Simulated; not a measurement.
## Pb2C (model cell, started as cuprite), mode at q = (0, -0.5, -0.5) of 278.5i cm⁻¹, pattern of space group no. 93: energy from the parent against largest atomic shift, fitted and tested on a withheld row

System: Pb2C (model cell, started as cuprite), mode at q = (0, -0.5, -0.5) of 278.5i cm⁻¹, pattern of space group no. 93, 4 C and 8 Pb in the cell. Cell as run: a = 5.312, b = 7.512, c = 7.512 Å, angles 90.0, 90.0, 90.0°, 12 atoms. From the study “What Pb2C (model cell, started as cuprite) distorts into”.

Method: DFT PBEsol, scalar-relativistic, plane waves, PAW. Settings shared by all rows: cutoff 420 eV, Methfessel-Paxton occupations, smearing width 0.15 eV. Each path keeps the symmetry of its pattern, so a lower phase may lie along a pattern not tried. Spin-orbit coupling is left out, which can matter for the heavy elements here. The starting cell was built on a prototype and not taken from a measurement, so the phase need not exist.

Computed values, one withheld:

```tsv
largest atomic shift (Å)	energy from the parent (meV/atom)
0	0.00
0.04	-1.26
0.08	-4.22
0.14	-9.67
0.22	-14.76
0.32	-9.99
0.45	?
```

Q: Choose a law, fit it, and give the withheld energy from the parent (largest atomic shift = 0.45 Å).

**Law.** Measured from the parent, where it is zero, the energy is expanded in even powers of the amplitude, as for a mode whose two signs are alike. In symbols, E = c2 u² + c4 u⁴ + c6 u⁶, with energy from the parent in meV/atom.

**Fit.** Least squares on 5 rows gives c2 = -673.768, c4 = 9437.84 and c6 = -37217.4.

```tsv
largest atomic shift (Å)	computed	fit	computed − fit
0.04	-1.26	-1.054	-0.206
0.08	-4.22	-3.935	-0.285
0.14	-9.67	-9.860	0.190
0.22	-14.76	-14.721	-0.039
0.32	-9.99	-9.993	0.003
```

The quadratic term is negative, so the parent is unstable along this mode; the fit's minimum lies at u = 0.226 Å, 14.8 meV/atom down.

**Prediction.** At largest atomic shift = 0.45 Å the law predicts -58.472 meV/atom. The computed value is 24.71 meV/atom, 83.182 above the prediction (142.3 % of it). The row lies beyond the fitted rows, so this is an extrapolation. The miss is 460 times the rms residual of the fit, 0.180.

So the prediction fails: the law follows the fitted rows but not this one.

Wall times in the study that this comes from, which may hold more runs than are used here (PBEsol, Pb2C, cutoff 420 eV), all on 8 threads of Arm Neoverse V2, shared host:

| run | atoms | k-mesh | q-mesh | runs | wall time |
| --- | --- | --- | --- | --- | --- |
| SCF | 6 | 4×4×4 | – | 1 | 1.3 s |
| cell relaxation | 6 | 6×6×6 | – | 3 | 2.9 to 6.1 s each |
| DFPT phonons | 6 | 6×6×6 | 2×2×2 | 1 | 89 s |
| SCF | 12 | 6×4×4 | – | 8 | 4.5 to 6.8 s each |

[Logs are printed without paths, hosts, clocks, repeated set-up lines and the standing remarks that a program may print on its own settings, such as how far it seeks lower states.]

[Hosts, paths, dates, database ids (printed as entryN), source tags and the programs' standing remarks are cut or masked in the printed files.]
